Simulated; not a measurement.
## antimonene 3 layers, AA': dipole of the cell against applied field, fitted and tested on a withheld row

System: antimonene 3 layers, AA', 6 Sb in the cell. Cell as run: a = 4.066, b = 4.066, c = 31.010 Å, angles 90.0, 90.0, 120.0°, 6 atoms. From the study “3-layer antimonene (AA') in a perpendicular field”.

Method: plane-wave DFT, PBE-D3(BJ), built-in PAW; response to a field along the normal, atoms held. The program's warnings: xc potential rough in thin density. Semilocal functionals give gaps that are too small, and excitons are not included. Spin-orbit coupling is left out, which matters for the bands of elements this heavy.

The table, with one value held back:

```
applied field (V/Å)  dipole of the cell (e·Å)
               -0.4                   -0.4491
               -0.3                   -0.3361
               -0.2                         ?
               -0.1                   -0.1118
              -0.05                   -0.0559
                  0                    0.0000
               0.05                    0.0559
                0.1                    0.1118
                0.2                    0.2238
                0.3                    0.3361
                0.4                    0.4491
```

What dipole of the cell should the row at applied field = -0.2 V/Å hold? Fit a suitable law to the other rows.

**Law.** In a weak field the induced dipole is proportional to the field, so the points should lie on a straight line whose intercept is the permanent dipole. In symbols, p = c0 + c1 F, with dipole of the cell in e·Å.

**Fit.** Least squares on 10 rows: the means are 0.02 for F and 0.02238 for the value; the sums about the means are Sxx = 0.561 and Sxy = 0.629174. So c1 = Sxy/Sxx = 1.12152 and c0 = 0.02238 − c1 × 0.02 = -5.0446e-5.

```
applied field (V/Å)  computed       fit  computed − fit
               -0.4   -0.4491  -0.44866        -0.00044
               -0.3   -0.3361  -0.33651         0.00041
               -0.1   -0.1118  -0.11220         0.00040
              -0.05   -0.0559  -0.05613         0.00023
                  0    0.0000  -0.00005         0.00005
               0.05    0.0559   0.05603        -0.00013
                0.1    0.1118   0.11210        -0.00030
                0.2    0.2238   0.22425        -0.00045
                0.3    0.3361   0.33641        -0.00031
                0.4    0.4491   0.44856         0.00054
```

The slope, 1.12 e Å²/V, is the response of the cell; times 14.40 eV Å it is a polarisability volume α of 16.1 Å³. Over the cell's area of 14.32 Å², 4πα/A = 14.2 Å, which in a slab model is d (1 − 1/ε).

**Prediction.** At applied field = -0.2 V/Å the law predicts -0.22435 e·Å. The computed value is -0.2238 e·Å, 0.00055 above the prediction (0.2 % of it). The row lies between fitted rows, so this is an interpolation. The miss is 1.6 times the rms residual of the fit, 0.00036.

Wall times in the study that this comes from, which may hold more runs than are used here (PBE-D3(BJ), Sb, 6 atoms, k-mesh 12×12×1, cutoff 420 eV), all on 4 threads of Arm Neoverse V1, shared host:

| run | runs | wall time |
| --- | --- | --- |
| SCF, bands and DOS | 1 | 34 s |
| SCF and bands | 10 | 34 to 38 s each |

[Logs are printed without paths, hosts, clocks, repeated set-up lines and the standing remarks that a program may print on its own settings, such as how far it seeks lower states.]

[Hosts, paths, dates, database ids (printed as entryN), source tags and the programs' standing remarks are cut or masked in the printed files.]

[Maps of the electrostatic potential energy from the program leave out the sawtooth potential of an applied field or a dipole correction, so their vacuum need not be flat; planar profiles and work functions include it.]
